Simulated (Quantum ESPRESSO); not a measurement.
# Magnetic state of CrCuO2 from several starts

Does CrCuO2 prefer parallel or opposed moments?

Calculated with Quantum ESPRESSO 7.5; PBE with U = 3.5 eV on Cr d and U = 6 eV on Cu d (ortho-atomic projectors); plane waves with GBRV 1.5 PBE potentials, no spin-orbit coupling.

**1. Starting point**

It takes space group R-3m (No. 166, trigonal). Conventional cell: a = 2.973 Å, b = 2.973 Å, c = 17.100 Å, α = 90.00°, β = 90.00°, γ = 120.00°. Nearest to Cr lie 6 O at 1.99 Å. Cu has 2 O at 1.85 Å nearest. Nearest to O lie 1 Cu at 1.85 Å and 3 Cr at 1.99 Å. Farther neighbours and most contacts between anions are not listed.

The cell comes from the Crystallography Open Database.

**2. Start 1: ferro ++**

The signs are those of the starting moments on the seeded atoms, the atoms that are given a moment.

The input, pw.in:

```
&CONTROL
  calculation = 'scf'
  prefix = 'pwscf'
  outdir = './tmp'
  pseudo_dir = './pseudo'
  disk_io = 'nowf'
/
&SYSTEM
  ibrav = 0
  celldm(1) = 8
  nat = 4
  ntyp = 3
  ecutwfc = 40
  ecutrho = 280
  nbnd = 33
  occupations = 'smearing'
  smearing = 'fd'
  degauss = 0.00367493
  nspin = 2
  starting_magnetization(1) = 0.2143
  starting_magnetization(2) = 0.0526
  starting_magnetization(3) = 0
/
&ELECTRONS
  conv_thr = 8d-09
  electron_maxstep = 150
  mixing_beta = 0.3
/
ATOMIC_SPECIES
Cr     51.9961 cr_pbe_v1.5.uspp.F.UPF
Cu     63.5460 cu_pbe_v1.2.uspp.F.UPF
O      15.9990 o_pbe_v1.2.uspp.F.UPF
CELL_PARAMETERS alat
   0.3511819786851    0.2027550099274    1.3464298637959
  -0.3511819786851    0.2027550099274    1.3464298637959
   0.0000000000000   -0.4055100198548    1.3464298637959
ATOMIC_POSITIONS crystal
Cr      0.5000000000    0.5000000000    0.5000000000
Cu      0.0000000000    0.0000000000    0.0000000000
O       0.1079200000    0.1079200000    0.1079200000
O       0.8920800000    0.8920800000    0.8920800000
K_POINTS automatic
10 10 10 0 0 0
HUBBARD {ortho-atomic}
U Cr-3d 3.5000
U Cu-3d 6.0000
```

Launch:

```console
OMP_NUM_THREADS=1 mpirun -n 4 pw.x -nk 4 -in pw.in > pw.out
```

What it wrote:

```text
Program PWSCF v.7.5 starts

     Message from routine setup:
     using ibrav=0 with symmetry is DISCOURAGED, use correct ibrav instead

     K-points division:     npool     =       4
     Subspace diagonalization in iterative solution of the eigenvalue problem:

     G-vector sticks info
     --------------------
     sticks:   dense  smooth     PW     G-vecs:    dense   smooth      PW
     Sum        1353     781    275                23211    10069    2077

     Using Slab Decomposition

     bravais-lattice index     =            0
     lattice parameter (alat)  =       8.0000  a.u.
     unit-cell volume          =     294.5159 (a.u.)^3
     number of atoms/cell      =            4
     number of atomic types    =            3
     number of electrons       =        45.00
     number of Kohn-Sham states=           33
     kinetic-energy cutoff     =      40.0000  Ry
     charge density cutoff     =     280.0000  Ry
     scf convergence threshold =      8.0E-09
     mixing beta               =       0.3000
     number of iterations used =            8  plain     mixing
     Exchange-correlation= SLA  PW   PBE  PBE
                           (   1   4   3   4   0   0   0)
     Hubbard projectors: ortho-atomic
     Hubbard parameters of DFT+U (Dudarev formulation) in eV:
     U(Cr-3d) =  3.5000
     U(Cu-3d) =  6.0000

     Internal variables: lda_plus_u =T, lda_plus_u_kind = 0

     Internal variables: orbital_resolved =F, hub_pot_fix =F, apply_U = F

     celldm(1)=   8.000000  celldm(2)=   0.000000  celldm(3)=   0.000000
     celldm(4)=   0.000000  celldm(5)=   0.000000  celldm(6)=   0.000000

     crystal axes: (cart. coord. in units of alat)
               a(1) = (   0.351182   0.202755   1.346430 )
               a(2) = (  -0.351182   0.202755   1.346430 )
               a(3) = (   0.000000  -0.405510   1.346430 )

     reciprocal axes: (cart. coord. in units 2 pi/alat)
               b(1) = (  1.423763  0.822010  0.247568 )
               b(2) = ( -1.423763  0.822010  0.247568 )
               b(3) = ( -0.000000 -1.644020  0.247568 )

     PseudoPot. # 1 for Cr read from file:
     cr_pbe_v1.5.uspp.F.UPF
     Pseudo is Ultrasoft + core correction, Zval = 14.0
     Generated by new atomic code, or converted to UPF format
     Using radial grid of  857 points,  6 beta functions with:
                l(1) =   0
                l(2) =   0
                l(3) =   1
                l(4) =   1
                l(5) =   2
                l(6) =   2
     Q(r) pseudized with  8 coefficients,  rinner =    0.950   0.950   0.950
                                                       0.950   0.950

     PseudoPot. # 2 for Cu read from file:
     cu_pbe_v1.2.uspp.F.UPF
     Pseudo is Ultrasoft + core correction, Zval = 19.0
     Generated by new atomic code, or converted to UPF format
     Using radial grid of  867 points,  6 beta functions with:
                l(1) =   0
                l(2) =   0
                l(3) =   1
                l(4) =   1
                l(5) =   2
                l(6) =   2
     Q(r) pseudized with  8 coefficients,  rinner =    1.150   1.150   1.150
                                                       1.150   1.150

     PseudoPot. # 3 for O  read from file:
     o_pbe_v1.2.uspp.F.UPF
     Pseudo is Ultrasoft + core correction, Zval =  6.0
     Generated by new atomic code, or converted to UPF format
     Using radial grid of  737 points,  5 beta functions with:
                l(1) =   0
                l(2) =   0
                l(3) =   1
                l(4) =   1
                l(5) =   2
     Q(r) pseudized with  8 coefficients,  rinner =    0.900   0.900   0.900
                                                       0.900   0.900

     atomic species   valence    mass     pseudopotential
     Cr               14.00    51.99610     Cr( 1.00)
     Cu               19.00    63.54600     Cu( 1.00)
     O                 6.00    15.99900     O ( 1.00)

     Starting magnetic structure
     atomic species   magnetization
     Cr              0.214
     Cu              0.053
     O               0.000

     12 Sym. Ops., with inversion, found

   Cartesian axes

     site n.     atom                  positions (alat units)
         1        Cr     tau(   1) = (   0.0000000   0.0000000   2.0196448  )
         2        Cu     tau(   2) = (   0.0000000   0.0000000   0.0000000  )
         3        O      tau(   3) = (  -0.0000000  -0.0000000   0.4359201  )
         4        O      tau(   4) = (  -0.0000000   0.0000000   3.6033695  )

     number of k points=   116  Fermi-Dirac smearing, width (Ry)=  0.0037

     Number of k-points >= 100: set verbosity='high' to print them.

     Dense  grid:    23211 G-vectors     FFT dimensions: (  60,  60,  60)

     Smooth grid:    10069 G-vectors     FFT dimensions: (  45,  45,  45)

     Check: negative core charge=   -0.000006
     Generating pointlists ...
     new r_m :   0.1938 (alat units)  1.5505 (a.u.) for type    1
     new r_m :   0.1798 (alat units)  1.4385 (a.u.) for type    2
     new r_m :   0.1798 (alat units)  1.4385 (a.u.) for type    3

     Initial potential from superposition of free atoms

     starting charge      43.0000, renormalised to      45.0000

     negative rho (up, down):  8.688E-04 5.583E-04

     STARTING HUBBARD OCCUPATIONS:

     =================== HUBBARD OCCUPATIONS ===================
     ------------------------ ATOM    1 ------------------------
     Tr[ns(  1)] (up, down, total) =   3.40000  0.00000  3.40000
     Atomic magnetic moment for atom   1 =   3.40000
     [... lines left out ...]
     ------------------------ ATOM    2 ------------------------
     Tr[ns(  2)] (up, down, total) =   5.00000  3.00000  8.00000
     Atomic magnetic moment for atom   2 =   2.00000
     [... lines left out ...]
     Number of occupied Hubbard levels =   11.4000

     Atomic wfc used for Hubbard projectors are orthogonalized

     Starting wfcs are   31 randomized atomic wfcs +    2 random wfcs

     Self-consistent Calculation

     iteration #  1     ecut=    40.00 Ry     beta= 0.30
     Davidson diagonalization with overlap
     ethr =  1.00E-02,  avg # of iterations =  5.4

     =================== HUBBARD OCCUPATIONS ===================
     ------------------------ ATOM    1 ------------------------
     Tr[ns(  1)] (up, down, total) =   3.39575  0.34615  3.74190
     Atomic magnetic moment for atom   1 =   3.04960
     [... lines left out ...]
     ------------------------ ATOM    2 ------------------------
     Tr[ns(  2)] (up, down, total) =   4.56556  3.34049  7.90605
     Atomic magnetic moment for atom   2 =   1.22508
     [... lines left out ...]
     Number of occupied Hubbard levels =   11.6479

     negative rho (up, down):  3.741E-04 1.295E-03

     total energy              =    -642.13381099 Ry
     estimated scf accuracy    <       4.81730011 Ry

     total magnetization       =     4.16 Bohr mag/cell
     absolute magnetization    =     4.47 Bohr mag/cell

     iteration #  2     ecut=    40.00 Ry     beta= 0.30
     Davidson diagonalization with overlap
     ethr =  1.00E-02,  avg # of iterations =  2.5

     negative rho (up, down):  1.494E-04 1.608E-03

     total energy              =    -643.55882492 Ry
     estimated scf accuracy    <       1.96472470 Ry

     total magnetization       =     3.00 Bohr mag/cell
     absolute magnetization    =     3.20 Bohr mag/cell

     iteration #  3     ecut=    40.00 Ry     beta= 0.30
     Davidson diagonalization with overlap
     ethr =  4.37E-03,  avg # of iterations =  1.2

     negative rho (up, down):  7.582E-05 2.159E-03

     total energy              =    -643.69453051 Ry
     estimated scf accuracy    <       0.30665431 Ry

     total magnetization       =     3.00 Bohr mag/cell
     absolute magnetization    =     3.45 Bohr mag/cell

     [... further iterations left out ...]

     iteration # 12     ecut=    40.00 Ry     beta= 0.30
     Davidson diagonalization with overlap
     ethr =  3.62E-08,  avg # of iterations =  2.3

     negative rho (up, down):  0.000E+00 4.299E-03

     total energy              =    -643.76832703 Ry
     estimated scf accuracy    <       0.00000190 Ry

     total magnetization       =     3.00 Bohr mag/cell
     absolute magnetization    =     3.18 Bohr mag/cell

     iteration # 13     ecut=    40.00 Ry     beta= 0.30
     Davidson diagonalization with overlap
     ethr =  4.22E-09,  avg # of iterations =  1.8

     negative rho (up, down):  0.000E+00 4.300E-03

     total energy              =    -643.76832752 Ry
     estimated scf accuracy    <       0.00000012 Ry

     total magnetization       =     3.00 Bohr mag/cell
     absolute magnetization    =     3.18 Bohr mag/cell

     iteration # 14     ecut=    40.00 Ry     beta= 0.30
     Davidson diagonalization with overlap
     ethr =  2.56E-10,  avg # of iterations =  2.4

     negative rho (up, down):  0.000E+00 4.300E-03

     total energy              =    -643.76832756 Ry
     estimated scf accuracy    <       0.00000021 Ry

     total magnetization       =     3.00 Bohr mag/cell
     absolute magnetization    =     3.18 Bohr mag/cell

     iteration # 15     ecut=    40.00 Ry     beta= 0.30
     Davidson diagonalization with overlap
     ethr =  2.56E-10,  avg # of iterations =  2.0

     negative rho (up, down):  0.000E+00 4.300E-03

     Magnetic moment per site  (integrated on atomic sphere of radius R)
     atom   1 (R=0.194)  charge= 10.9170  magn=  2.5025
     atom   2 (R=0.180)  charge= 16.2910  magn= -0.0009
     atom   3 (R=0.180)  charge=  5.1699  magn= -0.0297
     atom   4 (R=0.180)  charge=  5.1699  magn= -0.0297

     End of self-consistent calculation

     =================== HUBBARD OCCUPATIONS ===================
     ------------------------ ATOM    1 ------------------------
     Tr[ns(  1)] (up, down, total) =   3.58552  0.55349  4.13900
     Atomic magnetic moment for atom   1 =   3.03203
     [... lines left out ...]
     ------------------------ ATOM    2 ------------------------
     Tr[ns(  2)] (up, down, total) =   4.75689  4.76201  9.51891
     Atomic magnetic moment for atom   2 =  -0.00512
     [... lines left out ...]
     Number of occupied Hubbard levels =   13.6579

     Number of k-points >= 100: set verbosity='high' to print the bands.

     the Fermi energy is    11.8389 ev

!    total energy              =    -643.76832763 Ry
     estimated scf accuracy    <          1.3E-09 Ry
     smearing contrib. (-TS)   =      -0.00000000 Ry
     internal energy E=F+TS    =    -643.76832763 Ry

     The total energy is F=E-TS. E is the sum of the following terms:
     one-electron contribution =    -417.83106598 Ry
     hartree contribution      =     232.64650525 Ry
     xc contribution           =     -76.20719028 Ry
     ewald contribution        =    -382.59061363 Ry
     Hubbard energy            =       0.21403700 Ry

     total magnetization       =     3.00 Bohr mag/cell
     absolute magnetization    =     3.18 Bohr mag/cell

     convergence has been achieved in  15 iterations

=------------------------------------------------------------------------------=
   JOB DONE.
=------------------------------------------------------------------------------=
```

It took 3.4 min on 4 MPI ranks of Intel Xeon Platinum 8259CL at 2.50GHz (Skylake/Cascade Lake), shared host; peak memory 0.65 GiB.

Spin moment in the atom's sphere by atom:

| atom | spin moment in the atom's sphere (μB) |
| --- | --- |
| Cr1 | 2.50 |
| Cu2 | 0.00 |
| O3 | -0.03 |
| O4 | -0.03 |

This step gave:

```
smearing term TS       : 1.03e-10 eV
magnetization          : 3 μB
absolute magnetization : 3.177 μB
final state            : ferromagnetic
```

The typed signs were not kept.

**3. Start 2: antiferro q=(0,1/2,1/2) +−+−**

The cell is doubled to 8 atoms to hold this order. The wavevector q is in fractions of the reciprocal vectors of the crystal's primitive cell, as the cells of these inputs are built from it; moments change sign between cells as cos(2π q·R).

The input, pw.in:

```
&CONTROL
  calculation = 'scf'
  prefix = 'pwscf'
  outdir = './tmp'
  pseudo_dir = './pseudo'
  disk_io = 'nowf'
/
&SYSTEM
  ibrav = 0
  celldm(1) = 8
  nat = 8
  ntyp = 5
  ecutwfc = 40
  ecutrho = 280
  nbnd = 58
  occupations = 'smearing'
  smearing = 'fd'
  degauss = 0.00367493
  nspin = 2
  starting_magnetization(1) = 0.2143
  starting_magnetization(2) = -0.2143
  starting_magnetization(3) = 0.0526
  starting_magnetization(4) = -0.0526
  starting_magnetization(5) = 0
/
&ELECTRONS
  conv_thr = 1.6d-08
  electron_maxstep = 150
  mixing_beta = 0.3
/
ATOMIC_SPECIES
Cr1    51.9961 cr_pbe_v1.5.uspp.F.UPF
Cr2    51.9961 cr_pbe_v1.5.uspp.F.UPF
Cu1    63.5460 cu_pbe_v1.2.uspp.F.UPF
Cu2    63.5460 cu_pbe_v1.2.uspp.F.UPF
O      15.9990 o_pbe_v1.2.uspp.F.UPF
CELL_PARAMETERS alat
   0.3511819786851    0.2027550099274    1.3464298637959
  -0.7023639573703    0.4055100198548    2.6928597275917
  -0.3511819786851   -0.2027550099274    2.6928597275917
ATOMIC_POSITIONS crystal
Cr1     0.5000000000    0.0000000000    0.5000000000
Cr2     0.5000000000    0.5000000000    0.5000000000
Cu1     0.0000000000    0.0000000000    0.0000000000
Cu2     0.0000000000    0.5000000000    0.0000000000
O       0.1079200000    0.0000000000    0.1079200000
O       0.1079200000    0.5000000000    0.1079200000
O       0.8920800000    0.0000000000    0.8920800000
O       0.8920800000    0.5000000000    0.8920800000
K_POINTS automatic
10 5 10 0 0 0
HUBBARD {ortho-atomic}
U Cr1-3d 3.5000
U Cr2-3d 3.5000
U Cu1-3d 6.0000
U Cu2-3d 6.0000
```

What it wrote:

```text
     [... lines left out ...]
Program PWSCF v.7.5 starts
     [... lines left out ...]
     number of atoms/cell      =            8
     [... lines left out ...]
     number of electrons       =        90.00
     number of Kohn-Sham states=           58
     kinetic-energy cutoff     =      40.0000  Ry
     charge density cutoff     =     280.0000  Ry
     scf convergence threshold =      1.6E-08
     [... lines left out ...]
      4 Sym. Ops., with inversion, found
     [... lines left out ...]
     number of k points=   156  Fermi-Dirac smearing, width (Ry)=  0.0037
     [... lines left out ...]
     iteration #  8     ecut=    40.00 Ry     beta= 0.30
     [... lines left out ...]
[key lines of the parts left out:]
total energy              =   -1287.53531471 Ry
total magnetization       =     0.00 Bohr mag/cell
```

It took 16 min on 4 MPI ranks; peak memory 1.9 GiB.

Residual by cycle:

cycle, log10 residual and a bar from the least value:
```
        1        2.1 ##############################
        2        1.6 ##########################
        3        0.8 ###################
        4        0.2 #############
        5       -0.3 #########
        6       -1.1 ##
        7       -1.4
```

The run was cut off at its time limit.

After 7 cycles the residual stands at 0.044.

**4. Start 3: antiferro q=(0,0,1/2) +−+−**

This order needs a doubled cell of 8 atoms.

The input, pw.in:

```
&CONTROL
  calculation = 'scf'
  prefix = 'pwscf'
  outdir = './tmp'
  pseudo_dir = './pseudo'
  disk_io = 'nowf'
/
&SYSTEM
  ibrav = 0
  celldm(1) = 8
  nat = 8
  ntyp = 5
  ecutwfc = 40
  ecutrho = 280
  nbnd = 58
  occupations = 'smearing'
  smearing = 'fd'
  degauss = 0.00367493
  nspin = 2
  starting_magnetization(1) = 0.2143
  starting_magnetization(2) = -0.2143
  starting_magnetization(3) = 0.0526
  starting_magnetization(4) = -0.0526
  starting_magnetization(5) = 0
/
&ELECTRONS
  conv_thr = 1.6d-08
  electron_maxstep = 150
  mixing_beta = 0.3
/
ATOMIC_SPECIES
Cr1    51.9961 cr_pbe_v1.5.uspp.F.UPF
Cr2    51.9961 cr_pbe_v1.5.uspp.F.UPF
Cu1    63.5460 cu_pbe_v1.2.uspp.F.UPF
Cu2    63.5460 cu_pbe_v1.2.uspp.F.UPF
O      15.9990 o_pbe_v1.2.uspp.F.UPF
CELL_PARAMETERS alat
   0.3511819786851    0.2027550099274    1.3464298637959
  -0.3511819786851    0.2027550099274    1.3464298637959
   0.0000000000000   -0.8110200397097    2.6928597275917
ATOMIC_POSITIONS crystal
Cr1     0.5000000000    0.5000000000    0.2500000000
Cr2     0.5000000000    0.5000000000    0.7500000000
Cu1     0.0000000000    0.0000000000    0.0000000000
Cu2     0.0000000000    0.0000000000    0.5000000000
O       0.1079200000    0.1079200000    0.0539600000
O       0.1079200000    0.1079200000    0.5539600000
O       0.8920800000    0.8920800000    0.4460400000
O       0.8920800000    0.8920800000    0.9460400000
K_POINTS automatic
10 10 5 0 0 0
HUBBARD {ortho-atomic}
U Cr1-3d 3.5000
U Cr2-3d 3.5000
U Cu1-3d 6.0000
U Cu2-3d 6.0000
```

What it wrote:

```text
     [... lines left out ...]
Program PWSCF v.7.5 starts
     [... lines left out ...]
     number of atoms/cell      =            8
     [... lines left out ...]
     number of electrons       =        90.00
     number of Kohn-Sham states=           58
     kinetic-energy cutoff     =      40.0000  Ry
     charge density cutoff     =     280.0000  Ry
     scf convergence threshold =      1.6E-08
     [... lines left out ...]
      2 Sym. Ops. (no inversion) found
     [... lines left out ...]
     number of k points=   141  Fermi-Dirac smearing, width (Ry)=  0.0037
     [... lines left out ...]
     iteration # 15     ecut=    40.00 Ry     beta= 0.30
     [... lines left out ...]
[key lines of the parts left out:]
total energy              =   -1287.53708623 Ry
total magnetization       =     0.00 Bohr mag/cell
```

The job ended after 14 min (4 MPI ranks; peak memory 1.7 GiB).

Residual by cycle:

cycle, log10 residual and a bar from the least value:
```
        1        2.1 ##############################
        2        1.6 ############################
        3        0.8 #########################
        5       -0.4 #####################
        6       -1.1 ##################
        7       -1.4 #################
        8       -1.5 ################
        9       -2.1 ##############
       10       -2.7 ############
       12       -4.1 ######
       13       -4.5 #####
       14       -5.8
```

The run was cut off at its time limit.

After 14 cycles the residual stands at 1.8e-6.

[end of part 1 of 2]

[Logs and program files are shortened in this print: banners, set-up blocks, solver, clock and traceback lines can be left out without a mark of their own.]

[Logs are printed without paths, hosts, clocks, repeated set-up lines and the standing remarks that a program may print on its own settings, such as how far it seeks lower states.]

[Hosts, paths, dates, database ids (printed as entryN), source tags and the programs' standing remarks are cut or masked in the printed files.]

[Where a cell is said to come from a database of computed structures, the database is the Materials Project.]
